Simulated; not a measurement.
# Amorphous Al2O3: valence band and core levels, part 2 of 3

Aim: make a small model of amorphous Al2O3 and see how disorder spreads its core levels and valence spectrum.

DFT, PBEsol, plane-wave PAW, scalar-relativistic; PAW set soft_1.

So far. Step 5 (Dynamics at 300 K): Beyond half the shortest lattice vector, 3.6 Å, g(r) counts periodic images.

**6. Relaxing the atoms**

The quenched cell is relaxed to a local minimum.

File input.yaml:

```yaml
crystal:
  lattice:
    - [7.2578599433, 0.0, 0.0]
    - [0.0, 7.2578599433, 0.0]
    - [0.0, 0.0, 7.2578599433]
  atoms:
    - { symbol: Al, position: [0.3126833228, 0.5252248324, 0.592045316] }
    - { symbol: Al, position: [0.3347394682, 1.1205732754, 0.7403158302] }
    - { symbol: Al, position: [-0.2153987963, 0.8740864771, 1.0616189212] }
    - { symbol: Al, position: [0.5837620201, 0.18932591, 0.21004315] }
    - { symbol: Al, position: [0.7322869405, 0.6504756786, 0.6898571125] }
    - { symbol: Al, position: [0.648867207, 0.5677209824, 0.2689904336] }
    - { symbol: Al, position: [-0.0879781943, 0.3060243471, 1.1572015062] }
    - { symbol: Al, position: [0.2001946318, 1.0751474375, 0.164348381] }
[... 23 atom lines left out ...]
    - { symbol: O, position: [0.2203251927, 0.7999489022, 0.4313968019] }
    - { symbol: O, position: [0.1339875625, 0.2976584355, 0.0408538356] }
    - { symbol: O, position: [0.362233232, 1.0232088337, -0.0183270808] }
    - { symbol: O, position: [0.2696232333, 0.6415880868, 0.7815620031] }
kpoints:
  mp_grid: { grid: [2, 2, 2] }
scf:
  occupations: { method: fermi_dirac, width: 0.03 }
  n_extra_bands: 25
hamiltonian:
  xc: pbesol
  pseudopotentials: { kind: paw, paw: { folder: soft_1 }, xc_functional: pbe }
output:
  forces: true
relax:
  f_tol: 0.05
  max_steps: 60
```

On the command line:

```
$ dft run input.yaml --threads 8 --pin off --max-ram 23552MiB --backend cpu --events-out ev --progress --plain --runs-dir out
```

Run time: 14 s. Hardware: 8 threads of Arm Neoverse V1, shared host; peak memory 1.7 GiB; 1.7 min of CPU time.

Relaxation path:

| step | energy less that of the first step (eV) | largest force component (eV/Å) |
| --- | --- | --- |
| 1 | 0.0000 | 2.8592 |
| 2 | -0.8341 | 1.7925 |
| 3 | -1.3282 | 0.2315 |
| 4 | -1.3221 | 0.1656 |
| 5 | -1.3406 | 0.0194 |

Relaxation step 4 was tried and not accepted.

The atoms that moved most (Å):

| atom | dx | dy | dz | length |
| --- | --- | --- | --- | --- |
| Al2 | -0.151 | -0.024 | 0.076 | 0.170 |
| Al10 | 0.063 | -0.031 | -0.124 | 0.143 |
| O18 | 0.063 | -0.013 | 0.126 | 0.141 |
| O33 | 0.069 | -0.017 | 0.121 | 0.140 |
| Al13 | -0.115 | -0.029 | -0.059 | 0.132 |
| O22 | -0.067 | 0.071 | -0.082 | 0.127 |
| O28 | -0.092 | -0.070 | -0.009 | 0.116 |
| O30 | 0.032 | 0.095 | 0.038 | 0.107 |

Final coordinates:

```cif
data_structure
_symmetry_space_group_name_H-M 'P 1'
_symmetry_Int_Tables_number 1
_cell_length_a 7.2579
_cell_length_b 7.2579
_cell_length_c 7.2579
_cell_angle_alpha 90.000
_cell_angle_beta 90.000
_cell_angle_gamma 90.000
_cell_volume 382.32
loop_
_atom_site_label
_atom_site_type_symbol
_atom_site_fract_x
_atom_site_fract_y
_atom_site_fract_z
_atom_site_occupancy
Al1 Al 0.31539 0.52459 0.59155 1
Al2 Al 0.31400 0.11727 0.75076 1
Al3 Al 0.79273 0.87514 0.07119 1
Al4 Al 0.58122 0.19776 0.21145 1
Al5 Al 0.74135 0.64556 0.68252 1
Al6 Al 0.65301 0.55863 0.27184 1
Al7 Al 0.91766 0.30173 0.15741 1
Al8 Al 0.19568 0.06726 0.16770 1
Al9 Al 0.10903 0.66151 0.24711 1
Al10 Al 0.96182 0.31589 0.53656 1
Al11 Al 0.41640 0.80264 0.90397 1
Al12 Al 0.03025 0.94856 0.51031 1
Al13 Al 0.46148 0.86644 0.43170 1
Al14 Al 0.31846 0.45606 0.97125 1
O15 O 0.66374 0.75032 0.89497 1
O16 O 0.08173 0.12240 0.67312 1
O17 O 0.63059 0.81094 0.24720 1
O18 O 0.76182 0.12165 0.06516 1
O19 O 0.03000 0.87455 0.12212 1
O20 O 0.85505 0.44132 0.70794 1
O21 O 0.31506 0.66223 0.11468 1
O22 O 0.45357 0.94094 0.66501 1
O23 O 0.84726 0.81100 0.55003 1
O24 O 0.53396 0.61241 0.50543 1
O25 O 0.74111 0.32475 0.36447 1
O26 O 0.89104 0.55399 0.16888 1
O27 O 0.39995 0.08781 0.32194 1
O28 O 0.38448 0.34279 0.74762 1
O29 O 0.13890 0.46732 0.43432 1
O30 O 0.01767 0.13795 0.34280 1
O31 O 0.52464 0.40821 0.11097 1
O32 O 0.21281 0.80818 0.42763 1
O33 O 0.14355 0.29529 0.05752 1
O34 O 0.34983 0.02450 0.97754 1
O35 O 0.26742 0.64581 0.79294 1
```

This step gave:

- free energy: -19166.8232 eV
- Fermi energy: 6.884 eV
- gap by band count: 3.568 eV

The relaxation ends 38 meV an atom lower, with a largest force component of 0.019 eV/Å.

**7. Valence states**

The base run gives the projected DOS, from which the spectra are built.

File input.yaml:

```yaml
crystal:
  lattice:
    - [7.2578599433, 0.0, 0.0]
    - [0.0, 7.2578599433, 0.0]
    - [0.0, 0.0, 7.2578599433]
  atoms:
    - { symbol: Al, position: [0.3153868354, 0.524593305, 0.5915540324] }
    - { symbol: Al, position: [0.3139982755, 1.117271587, 0.750762771] }
    - { symbol: Al, position: [-0.2072718015, 0.8751386882, 1.0711898288] }
    - { symbol: Al, position: [0.5812192056, 0.1977633797, 0.2114529085] }
    - { symbol: Al, position: [0.7413456049, 0.6455648115, 0.6825238818] }
    - { symbol: Al, position: [0.6530107464, 0.5586294106, 0.2718449573] }
    - { symbol: Al, position: [-0.0823354016, 0.3017347041, 1.1574105382] }
    - { symbol: Al, position: [0.1956836958, 1.0672637146, 0.1676987057] }
[... 23 atom lines left out ...]
    - { symbol: O, position: [0.2128086884, 0.8081798242, 0.427630693] }
    - { symbol: O, position: [0.1435467888, 0.295290402, 0.0575152778] }
    - { symbol: O, position: [0.3498254227, 1.0245023499, -0.0224618931] }
    - { symbol: O, position: [0.267419699, 0.6458050649, 0.7929354632] }
kpoints:
  mp_grid: { grid: [2, 2, 2] }
scf:
  occupations: { method: fermi_dirac, width: 0.03 }
  n_extra_bands: 25
hamiltonian:
  xc: pbesol
  pseudopotentials: { kind: paw, paw: { folder: soft_1 }, xc_functional: pbe }
output:
  forces: true
  stress: true
  dos:
    projected:
      site_lists:
        Al: [0, 1, 2, 3, 4, 5, 6, 7, 8, 9, 10, 11, 12, 13]
        O: [14, 15, 16, 17, 18, 19, 20, 21, 22, 23, 24, 25, 26, 27, 28, 29, 30, 31, 32, 33, 34]
    de: 0.05
    e_range: [-30, 12]
    method: { smearing: { sigma: 0.15, scheme: gaussian } }
  write_density: true
  write_potential: true
  elf: true
  volumetric_format: npy
```

Wall time 6.8 s (8 threads); peak memory 1.7 GiB; 48 s of CPU time.

A gap read on the k-mesh alone can miss the band edges.

Numbers from this step:

- pressure: 0.9508 GPa
- gap on the k-mesh: 3.568 eV
- zero of energy: valence-band maximum
- share of occupied states in no projected shell: 0.008 of the occupied states in the window

The DOS has structure finer than the step of the table below, so its rows give means over 1 eV, whole bins alone (the curve runs from -21.2 to 9.42 eV). Peaks (eV: height): total -17.2: 23.5, -5.0: 18.7, -1.3: 24.9, 7.9: 15.5; O 2p -5.0: 14.4, -1.3: 23.7; Al 3p -17.2: 3.84, -5.0: 2.78, 7.4: 7.84; Al 3s -19.0: 1.42, -6.4: 1.96, 5.9: 1.22, 8.0: 2.97; O 2s -17.2: 19.0, -15.8: 5.25.

DOS against E, zero at the valence-band maximum; means over each step; values in states/eV/cell:

| E (eV) | total | O 2p | Al 3p | Al 3s | O 2s |
| --- | --- | --- | --- | --- | --- |
| -20 | 0.00870 | 5.6e-5 | 4.0e-4 | 0.00282 | 0.00540 |
| -19 | 5.07 | 0.0504 | 0.972 | 0.836 | 3.19 |
| -18 | 14.6 | 0.128 | 2.91 | 0.943 | 10.5 |
| -17 | 16.7 | 0.0903 | 2.55 | 0.373 | 13.6 |
| -16 | 5.62 | 0.0424 | 0.719 | 0.195 | 4.64 |
| -15 | 0.0710 | 6.6e-4 | 0.0105 | 0.00284 | 0.0568 |
| -14 | 0 | 0 | 0 | 0 | 0 |
| -13 | 0 | 0 | 0 | 0 | 0 |
| -12 | 0 | 0 | 0 | 0 | 0 |
| -11 | 0 | 0 | 0 | 0 | 0 |
| -10 | 0 | 0 | 0 | 0 | 0 |
| -9 | 0 | 0 | 0 | 0 | 0 |
| -8 | 4.2e-5 | 3.1e-5 | 0 | 8.0e-6 | 0 |
| -7 | 5.40 | 3.97 | 0.416 | 0.888 | 0.103 |
| -6 | 13.0 | 9.69 | 1.22 | 1.65 | 0.373 |
| -5 | 16.5 | 12.7 | 2.31 | 0.908 | 0.464 |
| -4 | 18.7 | 15.4 | 2.18 | 0.525 | 0.393 |
| -3 | 22.7 | 20.0 | 1.83 | 0.314 | 0.318 |
| -2 | 23.1 | 21.5 | 0.975 | 0.140 | 0.239 |
| -1 | 20.7 | 19.7 | 0.513 | 0.0621 | 0.144 |
| 0 | 5.85 | 5.56 | 0.152 | 0.0133 | 0.0465 |
| 1 | 0 | 0 | 0 | 0 | 0 |
| 2 | 0 | 0 | 0 | 0 | 0 |
| 3 | 0.0742 | 7.5e-4 | 0.00297 | 0.0451 | 0.0229 |
| 4 | 0.186 | 0.00302 | 0.00941 | 0.110 | 0.0567 |
| 5 | 1.85 | 0.255 | 0.552 | 0.516 | 0.452 |
| 6 | 4.71 | 0.756 | 1.92 | 0.872 | 0.888 |
| 7 | 10.7 | 1.48 | 5.46 | 1.45 | 1.25 |
| 8 | 14.3 | 1.88 | 6.80 | 2.47 | 1.35 |

Simulated valence spectra by photon energy, shown to 13 eV, since a deeper line would dwarf them at some energies; the 100 % can be that line's tail at the edge; this run's widths, added to any smearing of the DOS itself: Gaussian 0.45 eV, Lorentzian 0.1 eV plus 0.05 an eV of depth. The intensity by binding energy, zero at the valence-band maximum; values in % of the maximum within 13 eV:

| binding energy (eV) | 21.2 eV | 100 eV | 250 eV | 1486.7 eV | 5950 eV |
| --- | --- | --- | --- | --- | --- |
| -1.0 | 1.79 | 1.88 | 2.05 | 2.89 | 2.23 |
| -0.5 | 4.43 | 4.52 | 4.69 | 5.12 | 3.21 |
| 0.0 | 29.5 | 29.6 | 29.6 | 25.1 | 11.1 |
| 0.5 | 57.9 | 57.9 | 57.9 | 48.3 | 20.7 |
| 1.0 | 88.8 | 88.7 | 88.4 | 72.2 | 30.0 |
| 1.5 | 99.8 | 99.8 | 99.9 | 84.0 | 36.8 |
| 2.0 | 94.2 | 94.7 | 95.6 | 85.7 | 42.0 |
| 2.5 | 92.1 | 93.1 | 95.0 | 91.4 | 49.9 |
| 3.0 | 86.9 | 88.4 | 91.1 | 93.1 | 55.2 |
| 3.5 | 77.7 | 79.7 | 83.1 | 92.1 | 60.1 |
| 4.0 | 67.2 | 69.6 | 74.0 | 91.6 | 66.8 |
| 4.5 | 60.1 | 62.9 | 68.1 | 92.6 | 73.3 |
| 5.0 | 55.7 | 58.8 | 64.8 | 98.1 | 84.9 |
| 5.5 | 47.5 | 50.5 | 56.7 | 98.0 | 94.2 |
| 6.0 | 41.7 | 44.4 | 50.4 | 95.9 | 99.6 |
| 6.5 | 35.1 | 37.3 | 42.4 | 83.9 | 90.4 |
| 7.0 | 18.4 | 19.7 | 22.5 | 46.1 | 50.5 |
| 7.5 | 5.87 | 6.43 | 7.64 | 16.8 | 18.0 |
| 8.0 | 2.60 | 3.01 | 3.85 | 9.64 | 10.1 |
| 8.5 | 1.61 | 2.01 | 2.79 | 7.97 | 8.38 |
| 9.0 | 1.14 | 1.55 | 2.35 | 7.59 | 8.01 |
| 9.5 | 0.865 | 1.31 | 2.17 | 7.75 | 8.24 |
| 10.0 | 0.685 | 1.18 | 2.14 | 8.29 | 8.85 |
| 10.5 | 0.560 | 1.12 | 2.20 | 9.14 | 9.81 |
| 11.0 | 0.468 | 1.12 | 2.36 | 10.4 | 11.1 |
| 11.5 | - | 1.16 | 2.62 | 12.0 | 13.0 |
| 12.0 | - | 1.26 | 3.01 | 14.2 | 15.4 |
| 12.5 | - | 1.42 | 3.57 | 17.3 | 18.8 |

Maxima picked by a test of local sharpness, so broad peaks and shoulders can be missing; peaks within 0.45 eV of a curve's cut are left out. Valence peaks, by row:

| photon energy (eV) | binding energy (eV) | height (% of the maximum within 13 eV) | main shell | its share (%) |
| --- | --- | --- | --- | --- |
| 21.2 | 1.452 | 100 | O 2p | 99.91 |
| 100 | 17.3 | 51.21 | O 2s | 95.38 |
| 100 | 1.452 | 100 | O 2p | 98.43 |
| 250 | 17.3 | 149.1 | O 2s | 96.81 |
| 250 | 2.602 | 95.14 | O 2p | 92.41 |
| 250 | 1.452 | 100 | O 2p | 95.79 |
| 1487 | 17.3 | 773.5 | O 2s | 97.63 |
| 1487 | 5.202 | 100 | O 2s | 34.38 |
| 1487 | 2.802 | 93.83 | O 2p | 61.18 |
| 5950 | 17.3 | 840.9 | O 2s | 97.31 |
| 5950 | 6.102 | 100 | Al 3s | 64.49 |

Shapes are the site's partial DOS without matrix elements, which overweights lines from ligand s bands. The intensity by emission energy less the core level's binding energy, zero at the valence-band maximum; read off at these points; 7 of 9 lines; values in % of the unpolarised maximum:

| emission energy less the core level's binding energy (eV) | Al K-beta | Al K-beta, E along x | Al K-beta, E along y | Al K-beta, E along z | Al L2,3 | O K | O K, E along x |
| --- | --- | --- | --- | --- | --- | --- | --- |
| -21.0 | 7.38 | 7.38 | 8.03 | 6.75 | 3.22 | 0.110 | 0.107 |
| -20.0 | 16.7 | 16.8 | 18.2 | 15.2 | 9.73 | 0.159 | 0.149 |
| -19.0 | 48.6 | 49.1 | 53.2 | 43.5 | 38.0 | 0.328 | 0.295 |
| -18.0 | 92.5 | 91.9 | 102 | 83.5 | 44.7 | 0.529 | 0.481 |
| -17.6 | 99.9 | 98.1 | 109 | 92.3 | 37.8 | 0.547 | 0.497 |
| -17.5 | 99.7 | 97.8 | 109 | 92.7 | 35.5 | 0.544 | 0.497 |
| -17.0 | 86.3 | 84.6 | 91.7 | 82.4 | 25.4 | 0.491 | 0.475 |
| -16.0 | 41.2 | 39.8 | 44.2 | 39.6 | 12.7 | 0.354 | 0.337 |
| -15.0 | 15.5 | 14.3 | 17.7 | 14.5 | 4.09 | 0.266 | 0.254 |
| -14.0 | 7.06 | 6.75 | 7.77 | 6.66 | 1.81 | 0.276 | 0.275 |
| -13.0 | 4.39 | 4.27 | 4.74 | 4.16 | 1.19 | 0.330 | 0.332 |
| -12.0 | 3.30 | 3.24 | 3.50 | 3.14 | 0.969 | 0.420 | 0.423 |
| -11.0 | 2.89 | 2.87 | 3.03 | 2.78 | 0.945 | 0.566 | 0.571 |
| -10.0 | 3.00 | 3.00 | 3.09 | 2.89 | 1.13 | 0.821 | 0.829 |
| -9.0 | 3.80 | 3.86 | 3.88 | 3.67 | 1.76 | 1.35 | 1.37 |
| -8.0 | 6.76 | 6.93 | 6.90 | 6.45 | 4.53 | 3.04 | 3.09 |
| -7.0 | 24.6 | 25.7 | 25.6 | 22.7 | 52.1 | 18.8 | 19.2 |
| -6.0 | 57.2 | 60.9 | 59.6 | 51.1 | 95.5 | 41.7 | 41.8 |
| -5.0 | 94.9 | 94.9 | 94.5 | 95.1 | 56.9 | 55.9 | 55.3 |
| -4.9 | 96.8 | 96.2 | 95.4 | 98.8 | 52.7 | 56.9 | 56.7 |
| -4.8 | 98.1 | 96.9 | 95.5 | 102 | 49.0 | 57.8 | 58.3 |
| -4.6 | 99.2 | 96.6 | 93.6 | 107 | 43.8 | 59.7 | 62.1 |
| -4.0 | 95.9 | 91.3 | 83.5 | 113 | 34.2 | 68.2 | 73.5 |
| -3.0 | 81.8 | 82.9 | 74.0 | 88.6 | 21.1 | 87.7 | 88.5 |
| -2.0 | 49.7 | 51.5 | 45.5 | 51.9 | 9.84 | 95.3 | 93.6 |
| -1.0 | 27.8 | 28.9 | 25.1 | 29.3 | 4.83 | 88.7 | 76.7 |
| 0.0 | 11.2 | 12.7 | 10.4 | 10.5 | 1.46 | 30.2 | 36.9 |
| 1.0 | 2.96 | 3.08 | 2.76 | 3.03 | 0.380 | 2.45 | 2.49 |

Window up to 9.4 eV. Shell moments, by row:

| element | shell | occupied states an atom | centre of occupied part (eV) | rms width of occupied part (eV) | centre up to the window's top (eV) | rms width up to the window's top (eV) |
| --- | --- | --- | --- | --- | --- | --- |
| Al | 3s | 0.4896 | -9.696 | 6.15 | -0.7225 | 9.666 |
| Al | 3p | 1.198 | -9.806 | 6.832 | -0.2428 | 9.908 |
| O | 2s | 1.625 | -16.57 | 3.312 | -13.66 | 8.399 |
| O | 2p | 5.18 | -3.12 | 1.968 | -2.57 | 3.058 |

Shapes are the site's partial DOS without matrix elements, which overweights lines from ligand s bands. Emission peaks, by row:

| line | energy (eV) | height (%) |
| --- | --- | --- |
| Al K-beta | -17.55 | 100 |
| Al K-beta | -4.552 | 99.25 |
| Al K-beta, E along x | -17.6 | 98.24 |
| Al K-beta, E along x | -4.752 | 97.06 |
| Al K-beta, E along y | -17.6 | 109.3 |
| Al K-beta, E along y | -4.852 | 95.66 |
| Al K-beta, E along z | -17.5 | 92.82 |
| Al K-beta, E along z | -4.102 | 113.1 |
| Al L2,3 | -18.3 | 46.12 |
| Al L2,3 | -6.252 | 100 |
| O K | -1.452 | 100 |
| O K, E along x | -2.502 | 94.81 |
| O K, E along x | -1.652 | 95.77 |
| O K, E along y | -2.602 | 96.25 |
| O K, E along z | -1.302 | 114.2 |

Valence density in the ac plane at fractional y = 0.316, with atoms of Al and O within 0.2 Å of it. It is the smooth field of the valence electrons, not physical close to the nuclei.

Ten steps, logarithmic in the rise over the least value, from '_' (0.0 e/Å³) to '@' (6.8 e/Å³), each cell a mean:
```
::==++**++--::............____________..
..::::----::::--::::..__________________
____......::==++++--..__________________
______..::--**%%##++--..______....::....
..____..::==##@@@@##==..______::------::
........::==##@@@@**--..____..::--==--::
::::......--++****==::______..::--====--
..::......::------::..________..------::
..::::............__________....::::....
..::::::....______________..::----::....
::----::::..____________::==****++--::..
::----::::..__________..--**%%@@##==--::
::::::::..__________..::==##@@@@%%++--::
::::....__________....::==**%%%%##==--::
::::......______..::::----==++**++--::::
::::--::::..__..::--====----------::....
--==++++==::....--==**++==--::::::......
==**%%%%**==::::--++****==--::::::....::
==##@@@@%%++::::--==++++==::..........::
--**%%%%##==::::::------::............::
```
Columns run along a (7.3 Å), rows up along c (7.3 Å). Atoms in or near the plane, at fractional coordinates: Al at (0.92, 0.16), Al at (0.96, 0.54), O at (0.74, 0.36), O at (0.38, 0.75), O at (0.14, 0.06).

Electrostatic potential energy in the ac plane at fractional y = 0.316, with atoms of Al and O within 0.2 Å of it. With pseudopotentials it is smooth inside the atoms' cores, unlike the true potential.

Values in eV, 11 rows by 16 columns, each cell a mean:
```
 11   9   3   5   3   1   4   8  11  12  12  12  11  10   9  10
 12  12  11   9   6   0  -4   6  11  12  13  13  13  13  13  12
 11  11  10   9   4 -23 -29 -14  11  13  13  13  13  12  11  11
  0   6   9   9   7  -5 -12   2  11  12  13  13  12   8   2  -1
 -3  -4   6   9   8   8   9  10  11  12  12  12   9   0  -4   6
 -4  -3   7  10  10   9  10  10  11  11  11   7   4   0  -6   3
  1   7  10  11  11  11  10  10   9   9  -1 -25 -27  -7   1  -2
  5   9  11  11  11  11  10   8   4   2  -2 -19 -21  -4   0   0
 -6   5   9  10  10  10   9   6  -2  -6  -2   3   2  -7  -1  -3
 -7 -10 -18  -7   8   8   8   4  -8  -3   4   6   1  -9   4   2
  2 -18 -29 -20   2   3   5   7   6   8  10  10   7   1  -4  -3
```
Columns run along a (7.3 Å; values clipped at the 3rd and 97th percentile), rows up along c (7.3 Å). Atoms in or near the plane, at fractional coordinates: Al at (0.92, 0.16), Al at (0.96, 0.54), O at (0.74, 0.36), O at (0.38, 0.75), O at (0.14, 0.06).

ELF in the ac plane at fractional y = 0.316, with atoms of Al and O within 0.2 Å of it. It is the smooth field of the valence electrons, not physical close to the nuclei.

Ten even steps from '0' (0.01) to '9' (0.83), each cell a mean:
```
58998510111210000001
14553124310000000000
00111368863000001110
00002699996200135531
00002796798300267752
11002797898300368873
11101589986100268873
01100256652000025630
00110012210000012100
01322100000013554200
02443100000148999610
12333100000279889831
11121000000279659721
11000000001269889721
10000000123226898511
12343100267622354100
37887401589962111000
79989721589982111000
99769831479962012103
89889821256641011103
```
Columns run along a (7.3 Å), rows up along c (7.3 Å). Atoms in or near the plane, at fractional coordinates: Al at (0.92, 0.16), Al at (0.96, 0.54), O at (0.74, 0.36), O at (0.38, 0.75), O at (0.14, 0.06).

The spectra weight each projected shell by its atomic cross section (Dirac–Hartree–Slater) and angular factor, for linear light with the analyser at 30° from the polarisation. Broadening, on top of any smearing of the DOS itself: a Gaussian of 0.45 eV and a Lorentzian of 0.1 eV plus 0.05 times the binding energy (full widths), Fermi edge at 300 K. Curves are cut 10 eV under the photon energy, above any shell that the free atom's threshold puts out of reach, or at the lower edge of the window: 11.2 eV at 21.2 eV, 21.2 eV at 100 eV, 21.2 eV at 250 eV, 21.2 eV at 1486.7 eV and 21.2 eV at 5950 eV. Dipole terms alone, which is rough above 3 keV; no background, satellites or final-state effects.

How the area divides among the shells (%):

| shell | 21.2 eV | 100 eV | 250 eV | 1486.7 eV | 5950 eV |
| --- | --- | --- | --- | --- | --- |
| Al 3s | 0.3 | 1.0 | 2.0 | 6.1 | 9.6 |
| Al 3p | 0.1 | 1.6 | 2.2 | 1.2 | 0.4 |
| O 2s | 0.0 | 24.2 | 48.0 | 82.2 | 87.7 |
| O 2p | 99.5 | 73.2 | 47.8 | 10.4 | 2.3 |

The largest force component on a free atom is 0.019 eV/Å, so the atoms are at rest for these settings too.

**8. Z+1 stand-in on atom 1**

System of this step: Al13SiO21. The cell holds 35 atoms: 1 Si, 13 Al and 21 O. Cell: a = 7.258 Å, b = 7.258 Å, c = 7.258 Å, α = 90.0°, β = 90.0°, γ = 90.0°.

An atom with a screened core hole acts much like the next element, so total energies with that element on different sites give core-level shifts.

Edit input.yaml of step 7 so:

```diff
@@ -6,3 +6,3 @@
   atoms:
-    - { symbol: Al, position: [0.3153868354, 0.524593305, 0.5915540324] }
+    - { symbol: Si, position: [0.3153868354, 0.524593305, 0.5915540324] }
     - { symbol: Al, position: [0.3139982755, 1.117271587, 0.750762771] }
@@ -45,3 +45,3 @@
   occupations: { method: fermi_dirac, width: 0.03 }
-  n_extra_bands: 25
+  n_extra_bands: 27
 hamiltonian:
@@ -52,13 +52 @@
   stress: true
-  dos:
-    projected:
-      site_lists:
-        Al: [0, 1, 2, 3, 4, 5, 6, 7, 8, 9, 10, 11, 12, 13]
-        O: [14, 15, 16, 17, 18, 19, 20, 21, 22, 23, 24, 25, 26, 27, 28, 29, 30, 31, 32, 33, 34]
-    de: 0.05
-    e_range: [-30, 12]
-    method: { smearing: { sigma: 0.15, scheme: gaussian } }
-  write_density: true
-  write_potential: true
-  elf: true
-  volumetric_format: npy
```

Elapsed: 4.6 s, on 8 threads; peak memory 1.7 GiB; 32 s of CPU time.

This run has no spin polarisation although its electron count is odd.

This step gave:

```
free energy             : -19260.0922 eV
energy at zero smearing : -19260.0915 eV
smearing term TS        : 0.001414 eV
Fermi energy            : 9.528 eV
pressure                : 1.819 GPa
```

The largest force, 2.33 eV/Å, shows that the atoms would still move at this level, mesh and basis.

**9. Z+1 stand-in on atom 2**

System of this step: Al13SiO21. The cell holds 35 atoms: 13 Al, 1 Si and 21 O. Cell: a = 7.258 Å, b = 7.258 Å, c = 7.258 Å, α = 90.0°, β = 90.0°, γ = 90.0°.

The same swap on atom 2.

Edit input.yaml of step 8 so:

```diff
@@ -6,4 +6,4 @@
   atoms:
-    - { symbol: Si, position: [0.3153868354, 0.524593305, 0.5915540324] }
-    - { symbol: Al, position: [0.3139982755, 1.117271587, 0.750762771] }
+    - { symbol: Al, position: [0.3153868354, 0.524593305, 0.5915540324] }
+    - { symbol: Si, position: [0.3139982755, 1.117271587, 0.750762771] }
     - { symbol: Al, position: [-0.2072718015, 0.8751386882, 1.0711898288] }
```

Run time: 4.5 s. Hardware: 8 threads; peak memory 1.7 GiB; 31 s of CPU time.

This step gave:

```yaml
free_energy: -19260.2611 eV
energy_at_zero_smearing: -19260.2609 eV
fermi_energy: 9.733 eV
pressure: 1.461 GPa
```

The run ends at a pressure of 1.46 GPa, with forces up to 2.6 eV/Å.

(Part 2 of 3 ends here.)

[Logs are printed without paths, hosts, clocks, repeated set-up lines and the standing remarks that a program may print on its own settings, such as how far it seeks lower states.]

[Hosts, paths, dates, database ids (printed as entryN), source tags and the programs' standing remarks are cut or masked in the printed files.]

[Maps of the electrostatic potential energy from the program leave out the sawtooth potential of an applied field or a dipole correction, so their vacuum need not be flat; work functions include it.]
